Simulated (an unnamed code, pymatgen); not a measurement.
# What cell gives these lines?

The list is the powder pattern of one crystalline phase, taken with Cu Kα1 X-rays, λ = 1.54056 Å. Its formula is V2NiS3.

Simulated with pymatgen: kinematic powder X-ray diffraction, neutral independent atoms without anomalous dispersion, Lorentz-polarisation factor of an unpolarised beam without monochromator; isotropic B of 0.86 Å² (Ni), 0.88 Å² (V) and 0.96 Å² (S). In this Laue class inequivalent planes fall at the same angle; a line is named by one strong member, which may differ between radiations. Listed are lines of intensity 1 or more between 5° and 55°.

2θ in degrees (relative intensity): 10.015 (5.7), 30.361 (3.2), 31.686 (9.4), 36.368 (100), 43.194 (1.7), 51.510 (30), 53.235 (28)

Find the lattice, the cell and the symmetry.

The lines index on hexagonal axes, where 1/d² = 4(h² + hk + k²)/(3a²) + l²/c². Least squares over the listed lines gives 4/(3a²) = 0.112772 and 1/c² = 0.012841 Å⁻².

| 2θ (°) | 1/d² obs | hkl | 1/d² calc |
| --- | --- | --- | --- |
| 10.015 | 0.01284 | 001 | 0.01284 |
| 30.361 | 0.11557 | 003 | 0.11557 |
| 31.686 | 0.12561 | 101 | 0.12561 |
| 36.368 | 0.16414 | 012 | 0.16413 |
| 43.194 | 0.22834 | 013 | 0.22834 |
| 51.510 | 0.31822 | 104 | 0.31822 |
| 53.235 | 0.33831 | 110 | 0.33831 |

Cell: a = 3.4385 Å, c = 8.8248 Å; volume 90.4 Å³.

In the true structure no condition holds for general hkl: the lattice is primitive. The space group sets no further condition on zones or rows. Absences alone leave P3, P-3, P312, P321, P3m1, P31m, P-31m, P-3m1, P6, P-6, P6/m, P622, P6mm, P-6m2, P-62m and P6/mmm; intensities must choose among them. Among the listed lines only 001 and 013 break -h+k+l=3n, so the primitive lattice rests on few lines.

In the model, 1 formula unit of V2NiS3 fills the cell, 15.1 Å³ a site, density 4.72 g/cm³.

The pattern was computed from this structure, V2NiS3, P-3m1 (no. 164):

| site | atom | x | y | z |
| --- | --- | --- | --- | --- |
| 1a | Ni | 0 | 0 | 0 |
| 2d | V | 2/3 | 1/3 | 0.3199 |
| 1b | S | 0 | 0 | 1/2 |
| 2d | S | 2/3 | 1/3 | 0.8385 |

A made-up structure: cell and coordinates come from a PBE relaxation of a made-up starting structure.

Wall times of the underlying runs (V2NiS3), all on 4 threads of Arm Neoverse V1, shared host:

| program | run | level | atoms | k-mesh | cutoff | wall time |
| --- | --- | --- | --- | --- | --- | --- |
| pymatgen | X-ray powder pattern | – | – | – | – | 1.5 s |
| unnamed code | cell relaxation | PBE, spin-polarised | 6 | 8×8×3 | 420 eV | 57 s |

[A formula made up here can match a known compound.]
